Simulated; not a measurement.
**Quasiparticle gap of Ti2CO2/Ti2CO2 (MXene multilayer)**

Wanted: the gap of Ti2CO2/Ti2CO2 (MXene multilayer) with a many-body correction, and the time that it takes.

Main program and level: unnamed code; PBE, then G0W0 on it, plane waves, PAW.

## 1. Starting point

The cell holds 10 atoms: 2 C, 4 Ti and 4 O. Its edges and angles: a = 3.030 Å, b = 3.030 Å, c = 50.600 Å, α = 90.0°, β = 90.0°, γ = 120.0°. It derives from C1O2Ti2. Regions: layer 1 (Ti2CO2), 5 atoms (1 C, 2 Ti and 2 O); layer 2 (Ti2CO2), 5 atoms (1 C, 2 Ti and 2 O). Vacuum lies along c.

The start is a generated structure, not a measured one. In the band run's own cell and settings the largest force is 0.12 eV/Å. The Coulomb interaction is cut off across the vacuum.

## 2. Relaxing the structure

The structure is relaxed first.

This step: DFT, PBE-D3(BJ), plane waves, PAW; PAW set soft_1.

input.yaml reads:

```yaml
crystal:
  lattice:
    - [3.03, 0.0, 0.0]
    - [-1.515, 2.6240569735, 0.0]
    - [0.0, 0.0, 50.6]
  atoms:
    - { symbol: C, position: [0.0, 0.0, 0.4288537549] }
    - { symbol: Ti, position: [0.3333333333, 0.6666666667, 0.4545454545] }
    - { symbol: Ti, position: [0.6666666667, 0.3333333333, 0.4031620553] }
    - { symbol: O, position: [0.6666666667, 0.3333333333, 0.4733201581] }
    - { symbol: O, position: [0.3333333333, 0.6666666667, 0.3843873518] }
    - { symbol: C, position: [0.0, 0.0, 0.5711462451] }
    - { symbol: Ti, position: [0.3333333333, 0.6666666667, 0.5968379447] }
    - { symbol: Ti, position: [0.6666666667, 0.3333333333, 0.5454545455] }
    - { symbol: O, position: [0.6666666667, 0.3333333333, 0.6156126482] }
    - { symbol: O, position: [0.3333333333, 0.6666666667, 0.5266798419] }
  periodic: [true, true, false]
kpoints:
  mp_grid: { grid: [9, 9, 1] }
hamiltonian:
  xc: pbe
  dispersion: d3bj
  pseudopotentials: { kind: paw, paw: { folder: soft_1 } }
scf:
  occupations: { method: fermi_dirac, width: 0.02 }
relax:
  f_tol: 0.01
  max_steps: 100
  cell: {}
```

Started as:

```bash
$ dft run input.yaml --threads 3 --pin off --max-ram 92160MiB --backend cuda --events-out ev --progress --plain --runs-dir out --devices 1 --max-vram 13GiB
```

Numbers of over 12 decimals in the logs are rounded to 6 here.

Output:

```text
GPUs: using 1 of 1 available (devices: 1).
Engine: dft, x86_64-unknown-linux-gnu
Pseudopotentials: kind: paw
Pseudopotential: C, paw, valence charge 4, recommended cutoff 420 eV (normal), soft_1/C.paw
Pseudopotential: Ti, paw, valence charge 12, recommended cutoff 420 eV (normal), soft_1/Ti.paw
Pseudopotential: O, paw, valence charge 6, recommended cutoff 420 eV (normal), soft_1/O.paw
Functional definition: PBE
  parameter kappa = 0.804
  parameter beta = 0.066725
  exchange = pbe_x(kappa = kappa, mu = beta*pi^2/3)
  correlation = pbe_c(beta = beta)
device memory: the entry about to start is reckoned to put 4.7 GiB on a device that reports 37.0 GiB free (of which the cap on the GPU budget leaves the run 13.0 GiB)
GPU FFT provider: cuFFT
GPU libraries: cuBLAS 13.8.2, cuFFT 12.4.0, cuSOLVER 12.3.4
Crystal: 10 atoms, lattice volume = 402.315 Å³
Basis set: ecut = 420 eV, 7777 PW (Γ), exchange–correlation on 48×48×720 points (8 copies of the dense FFT grid, shifted against one another)
Bands: 50, of which v1, the nominal top of the filled ones, is band 40 counted from 1 (39 counted from 0)
Symmetry: 12 space group operations
Space group: P-3m1 (ITA 164), of the structure as read, at distance tolerance 7.4e-5 Å
k-points: 12 of 81
Non-local potential: C, projectors of the file, l = 0: 2, l = 1: 2, l = 2: 1
Non-local potential: Ti, projectors of the file, l = 0: 3, l = 1: 2, l = 2: 3, l = 3: 1
Non-local potential: O, projectors of the file, l = 0: 2, l = 1: 2, l = 2: 1
PAW form: soft (Blöchl's): semilocal exchange-correlation on the pseudo side does not see the compensation charge
PAW one-centre angular grid: C, 110 points (default); XC on 64 Gauss nodes
PAW one-centre angular grid: Ti, 590 points (default); XC on 64 Gauss nodes
PAW one-centre angular grid: O, 110 points (default); XC on 64 Gauss nodes
Initial density: superposition of atomic densities (neutral atoms: chi_scale 0, normalization atom)
Initial wavefunctions: pseudopotential atomic-orbital guess
GPU buffer pool allocated for 207360 grid points (all kernels)
GPU transforms: local potential and band sums: pruned to the plane-wave sphere, on 24×24×360
Functional: x = pbe(κ = 0.804, μ = 0.219515), c = pbe(β = 0.066725)
SCF iter   1: F=—  HF=-12797.512033 eV  |F-HF|=—  |Δ(HF+E_count)|=         —  Δρ=1.13e-1  dr2=6.19e1  ethr=3.10e-3  ⟨swp⟩=9.3  Hψ=3392  notcnv=0
preconditioner: auto → Resta (q_TF=auto, 2.084 Å⁻¹)  ε∞=2.3  [insulator: Δε(μ)=2.750 eV  Ē_g=11.064 eV  σ=0.020 eV  W_gap=1.00  n_scr=32 (ndim 8)  ℏωp=12.8 eV  f_vac=0.704  D(μ)=0.00/eV (n_scr^D=0)  ε∞_Penn≈2.3  vacuum switching on, ρ_ref=8.9e-3 e/Å³]
SCF iter   2: F=—  HF=-12791.224659 eV  |F-HF|=—  |Δ(HF+E_count)|=    6.29e0  Δρ=1.25e-1  dr2=7.01e1  ethr=3.10e-3  ⟨swp⟩=5.8  Hψ=2031  notcnv=0  defer=44
preconditioner: auto → LDOS  [metal: Δε(μ)=0.051 eV  Ē_g=7.164 eV  σ=0.020 eV  W_gap=0.47  n_scr=32 (ndim 8)  ℏωp=12.8 eV  f_vac=0.708  D(μ)=5.18/eV (n_scr^D=24)  β→1.0]
SCF iter   3: F=—  HF=-12783.970832 eV  |F-HF|=—  |Δ(HF+E_count)|=    7.25e0  Δρ=2.57e-2  dr2=3.22e0  ethr=3.10e-3  ⟨swp⟩=5.2  Hψ=1938  notcnv=0  defer=31
SCF iter   4: F=—  HF=-12783.366152 eV  |F-HF|=—  |Δ(HF+E_count)|=   6.05e-1  Δρ=6.66e-3  dr2=2.20e-1  ethr=3.10e-3  ⟨swp⟩=3.1  Hψ=1114  notcnv=0  defer=42
SCF iter   5: F=—  HF=-12783.395020 eV  |F-HF|=—  |Δ(HF+E_count)|=   2.89e-2  Δρ=5.69e-3  dr2=1.59e-1  ethr=2.75e-4  ⟨swp⟩=3.8  Hψ=1447  notcnv=0  defer=46
SCF iter   6: F=—  HF=-12783.372022 eV  |F-HF|=—  |Δ(HF+E_count)|=   2.30e-2  Δρ=3.52e-3  dr2=5.15e-2  ethr=1.99e-4  ⟨swp⟩=2.9  Hψ=922  notcnv=0  defer=46
SCF iter   7: F=—  HF=-12783.363664 eV  |F-HF|=—  |Δ(HF+E_count)|=   8.36e-3  Δρ=8.64e-4  dr2=4.71e-3  ethr=6.44e-5  ⟨swp⟩=3.5  Hψ=1306  notcnv=0  defer=46
SCF iter   8: F=—  HF=-12783.362977 eV  |F-HF|=—  |Δ(HF+E_count)|=   6.87e-4  Δρ=3.65e-4  dr2=4.89e-4  ethr=5.88e-6  ⟨swp⟩=3.6  Hψ=1204  notcnv=0  defer=46
SCF iter   9: F=—  HF=-12783.362517 eV  |F-HF|=—  |Δ(HF+E_count)|=   4.60e-4  Δρ=1.67e-4  dr2=1.16e-4  ethr=6.11e-7  ⟨swp⟩=3.2  Hψ=1180  notcnv=0  defer=46
SCF iter  10: F=—  HF=-12783.362525 eV  |F-HF|=—  |Δ(HF+E_count)|=   8.07e-6  Δρ=6.64e-5  dr2=1.52e-5  ethr=1.45e-7  ⟨swp⟩=3.4  Hψ=1264  notcnv=0  defer=46
SCF iter  11: F=—  HF=-12783.363155 eV  |F-HF|=—  |Δ(HF+E_count)|=   6.31e-4  Δρ=1.30e-5  dr2=4.31e-7  ethr=1.90e-8  ⟨swp⟩=3.2  Hψ=1295  notcnv=0  defer=46
SCF iter  12: F=—  HF=-12783.363156 eV  |F-HF|=—  |Δ(HF+E_count)|=   5.69e-7  Δρ=4.60e-6  dr2=1.01e-7  ethr=1.25e-10  ⟨swp⟩=7.3  Hψ=2862  notcnv=0
SCF iter  13: F=-12783.363156 eV  HF=-12783.363156 eV  |F-HF|=2.22e-8  |Δ(HF+E_count)|=   6.67e-8  Δρ=1.65e-6  dr2=3.37e-8  ethr=1.25e-10  ⟨swp⟩=5.2  Hψ=2086  notcnv=0
SCF 1 converged in 13 iterations: F = -12783.363156 eV  dr2 = 3.37e-8
  greatest PAW one-centre occupation: 0.999 electrons in one spin orbital (limit 2), on the Ti atom at site 7 (counted from 0), in its partial waves of l = 0
relax step   1: F+E_penalty+E_count = -12783.36315572 eV  Δ(F+E_penalty+E_count) = +0.000e0 eV  max|allowed force component| = 7.255e-1 eV/Å  Δτ_max = 0.0000 Å  P = -8.838 N/m  Ω = 402.315 Å³  fix = [c, alpha, beta]  reactions: c +0.000 N/m  (13 SCF iters, dr2 threshold 1.00e-7 eV, accepted)
[... from here on, the SCF cycles and remarks between the steps are left out ...]
relax step   2: F+E_penalty+E_count = -12783.46100445 eV  Δ(F+E_penalty+E_count) = -9.785e-2 eV  max|allowed force component| = 3.201e-1 eV/Å  Δτ_max = 0.1948 Å  P = -2.877 N/m  Ω = 399.107 Å³  energy of the carried Pulay correction = +1.908e-3 eV  fix = [c, alpha, beta]  reactions: c -0.000 N/m  (10 SCF iters, dr2 threshold 1.00e-6 eV, accepted)
relax step   3: F+E_penalty+E_count = -12783.47156584 eV  Δ(F+E_penalty+E_count) = -1.056e-2 eV  max|allowed force component| = 8.496e-2 eV/Å  Δτ_max = 0.0242 Å  P = +0.090 N/m  Ω = 397.904 Å³  energy of the carried Pulay correction = +2.627e-3 eV  fix = [c, alpha, beta]  reactions: c +0.000 N/m  (7 SCF iters, dr2 threshold 1.00e-6 eV, accepted)
relax step   4: F+E_penalty+E_count = -12783.47234121 eV  Δ(F+E_penalty+E_count) = -7.754e-4 eV  max|allowed force component| = 3.746e-2 eV/Å  Δτ_max = 0.0280 Å  P = +0.393 N/m  Ω = 397.253 Å³  energy of the carried Pulay correction = +3.017e-3 eV  fix = [c, alpha, beta]  reactions: c +0.000 N/m  (8 SCF iters, dr2 threshold 4.51e-7 eV, accepted)
relax step   5: F+E_penalty+E_count = -12783.47244880 eV  Δ(F+E_penalty+E_count) = -1.076e-4 eV  max|allowed force component| = 3.519e-3 eV/Å  Δτ_max = 0.0112 Å  P = -0.042 N/m  Ω = 397.734 Å³  energy of the carried Pulay correction = +2.729e-3 eV  fix = [c, alpha, beta]  reactions: c -0.000 N/m  (8 SCF iters, dr2 threshold 8.77e-8 eV, accepted)
relax step   6: F+E_penalty+E_count = -12783.46992111 eV  Δ(F+E_penalty+E_count) = +2.528e-3 eV  max|allowed force component| = 3.745e-3 eV/Å  Δτ_max = 0.0000 Å  P = -0.118 N/m  Ω = 397.734 Å³  fix = [c, alpha, beta]  reactions: c -0.000 N/m  stress off target by 1.18e-1 N/m on what of the cell is left free  SCF on the basis re-selected at this cell (its energy is not comparable with the rows above)  (8 SCF iters)
relax step   7: F+E_penalty+E_count = -12783.46998399 eV  Δ(F+E_penalty+E_count) = -6.288e-5 eV  max|allowed force component| = 2.720e-3 eV/Å  Δτ_max = 0.0005 Å  P = -0.019 N/m  Ω = 397.639 Å³  energy of the carried Pulay correction = +5.476e-5 eV  fix = [c, alpha, beta]  reactions: c -0.000 N/m  (6 SCF iters, dr2 threshold 7.38e-9 eV, accepted)
relax step   8: F+E_penalty+E_count = -12783.46998399 eV  Δ(F+E_penalty+E_count) = -3.400e-9 eV  max|allowed force component| = 2.680e-3 eV/Å  Δτ_max = 0.0000 Å  P = -0.019 N/m  Ω = 397.639 Å³  fix = [c, alpha, beta]  reactions: c -0.000 N/m  stress off target by 1.92e-2 N/m on what of the cell is left free  SCF on the basis re-selected at this cell (its energy is not comparable with the rows above)  (6 SCF iters)
basis re-selected at this cell: Δ(F+E_penalty+E_count) = -3.400e-9 eV, ΔP = -0.000 N/m vs the last step (what re-selecting the basis moved, of the pressure what is left beyond the Pulay correction that the steps carried, after the strain that the cell walked since its last selection, with what the two solves' SCF thresholds leave and, on support functions, any second-order correction that the steps lacked; it is no m [...]
SCF converged after 6 iterations
Free energy (F): -12783.469984 eV
Harris-Foulkes:  -12783.469984 eV  (|F-HF|=4.07e-10)
Internal energy: -12783.469842 eV  (E = F + TS)
E sigma→0 (E₀):  -12783.469913 eV
Entropy (-TS):   -0.000142 eV (-0.014 meV/atom)
Fermi energy:    -5.733530 eV
--- Per-component energies (eV) ---
  E_band       = -2074.235695
  E_kinetic    = 1966.755826
  E_local      = -615320.827277  (includes V_loc(G=0)·N_el)
  E_nonlocal   = 489.221046
  E_hartree    = 306365.992285
  E_xc         = -850.253731
  E_vxc        = -1070.249442  (∫ρ·V_xc dr)
  E_paw        = -5011.376331  (= ΣΔE_a)
  E_vpaw       = -871.124129  (= ΣTr[D̂ρ^β])
  E_aug_tail   = 0.002877  (compensation charges beyond the density's cutoff)
  E_ewald      = 299579.699216
  E_disp       = -2.683754  (pairwise vdW)
  E_smearing   = -0.000142  (= −TS)
  E_closure    = 0.000000  (closes the sum)
  Σ components = -12783.469984   (vs F -12783.469984, Δ=0.00e0)
--- Forces (eV/Å), atoms counted from 1 ---
  atom   1  C      0.00000000     0.00000000    -0.00114585
  atom   2  Ti    -0.00000000     0.00000000    -0.00168373
  atom   3  Ti     0.00000000    -0.00000000     0.00268010
  atom   4  O      0.00000000     0.00000000     0.00076793
  atom   5  O     -0.00000000    -0.00000000    -0.00052422
  atom   6  C     -0.00000000    -0.00000000     0.00114585
  atom   7  Ti     0.00000000     0.00000000    -0.00268010
  atom   8  Ti     0.00000000    -0.00000000     0.00168373
  atom   9  O      0.00000000     0.00000000     0.00052422
  atom  10  O      0.00000000    -0.00000000    -0.00076793
  max |Σ_I F_I| component: 1.84e-17 eV/Å
--- 2D stress c σ (N/m, compression-positive) ---
       -0.019156      -0.000000       0.000000
        0.000000      -0.019156       0.000000
        0.000000       0.000000      -0.000000
  P = ½ c Tr σ = -0.0192 N/m
--- Band table (eV; the first three rows and the last of 12) ---
  k-point 0: bands = [... 36 lower, -5.8484, -5.8484, -5.8296, -5.8296, -5.1884, -5.1884, -5.1782, -5.1782, ... 6 higher]
  k-point 1: bands = [... 36 lower, -6.8853, -6.6483, -6.5300, -6.5062, -5.0551, -4.9991, -4.5962, -4.5662, ... 6 higher]
  k-point 2: bands = [... 36 lower, -7.1758, -7.1573, -7.1015, -7.0502, -5.2661, -5.1523, -4.4166, -4.3980, ... 6 higher]
  k-point 11: bands = [... 36 lower, -8.7592, -8.7592, -8.6280, -8.6280, -4.6630, -4.6580, -4.2255, -4.2255, ... 6 higher]
  the weakly bound empty levels are not read free of the cell's end (no_gap_told)
--- Relaxed structure (6 steps of the walk, 6 accepted, 2 SCFs on fresh bases) ---
  F+E_penalty+E_count = -12783.46998399 eV   max|allowed force component| = 2.680e-3 eV/Å   (the final SCF, on the basis selected at the relaxed cell)
  cell:  # Å, volume = 397.6391 Å³
    - [3.012340, 0.0, 0]
    - [-1.506170, 2.608763, 0]
    - [0, 0, 50.6]
  atoms:
    - { symbol: C, position: [0, 0, 0.432357] }
    - { symbol: Ti, position: [0.333333, 0.666667, 0.458062] }
    - { symbol: Ti, position: [0.666667, 0.333333, 0.406666] }
    - { symbol: O, position: [0.666667, 0.333333, 0.475904] }
    - { symbol: O, position: [0.333333, 0.666667, 0.388620] }
    - { symbol: C, position: [0, 0, 0.567643] }
    - { symbol: Ti, position: [0.333333, 0.666667, 0.593334] }
    - { symbol: Ti, position: [0.666667, 0.333333, 0.541938] }
    - { symbol: O, position: [0.666667, 0.333333, 0.611380] }
    - { symbol: O, position: [0.333333, 0.666667, 0.524096] }
```

Run time: 23 s. Hardware: 1 × NVIDIA H100 80GB HBM3 (shared by 6 runs) with 3 threads of AMD EPYC 7R13 (Zen 3), shared host; peak memory 1 GiB; 40 s of CPU time.

The steps of the relaxation:

| step | energy less that of the first step (eV) | largest force component (eV/Å) | volume (Å³) |
| --- | --- | --- | --- |
| 1 | 0.0000 | 0.7255 | 402.32 |
| 2 | -0.0978 | 0.3201 | 399.11 |
| 3 | -0.1084 | 0.0850 | 397.90 |
| 4 | -0.1092 | 0.0375 | 397.25 |
| 5 | -0.1093 | 0.0035 | 397.73 |
| 6* | -0.1068 | 0.0037 | 397.73 |
| 7 | -0.1068 | 0.0027 | 397.64 |
| 8* | -0.1068 | 0.0027 | 397.64 |

Relaxation steps marked * repeat the geometry before them on a plane-wave basis chosen anew for their cell, so energy and pressure can jump there.

The run keeps the 12 symmetry operations that it works with, so distortions that break them were not tested.

| cell as run | before | after | change |
| --- | --- | --- | --- |
| a (Å) | 3.030 | 3.012 | -0.6 % |
| b (Å) | 3.030 | 3.012 | -0.6 % |

The atoms that moved most (Å, along periodic axes as changes of fractional coordinates times the final cell, across vacuum about the mean position):

| atom | dx | dy | dz | length |
| --- | --- | --- | --- | --- |
| O5 | 0.000 | 0.000 | 0.214 | 0.214 |
| O9 | 0.000 | 0.000 | -0.214 | 0.214 |
| Ti2 | 0.000 | 0.000 | 0.178 | 0.178 |
| Ti8 | 0.000 | 0.000 | -0.178 | 0.178 |
| Ti7 | 0.000 | 0.000 | -0.177 | 0.177 |
| Ti3 | 0.000 | 0.000 | 0.177 | 0.177 |
| C1 | 0.000 | 0.000 | 0.177 | 0.177 |
| C6 | 0.000 | 0.000 | -0.177 | 0.177 |

The program's warnings for this run: band table not solved further.

(Continued in part 2 of 3.)

[Paths, hosts, dates, memory and timing lines, banners, echoed tables and standing remarks are left out of the program output.]

[Logs are printed without paths, hosts, clocks, repeated set-up lines and the standing remarks that a program may print on its own settings, such as how far it seeks lower states.]

[Runs of the session that timed out or met a known fault of the program may be left out.]

[Cells called generated may have been cut or substituted from an entry of the Crystallography Open Database or the Materials Project.]

[Hosts, paths, dates, database ids (printed as entryN), source tags and the programs' standing remarks are cut or masked in the printed files.]
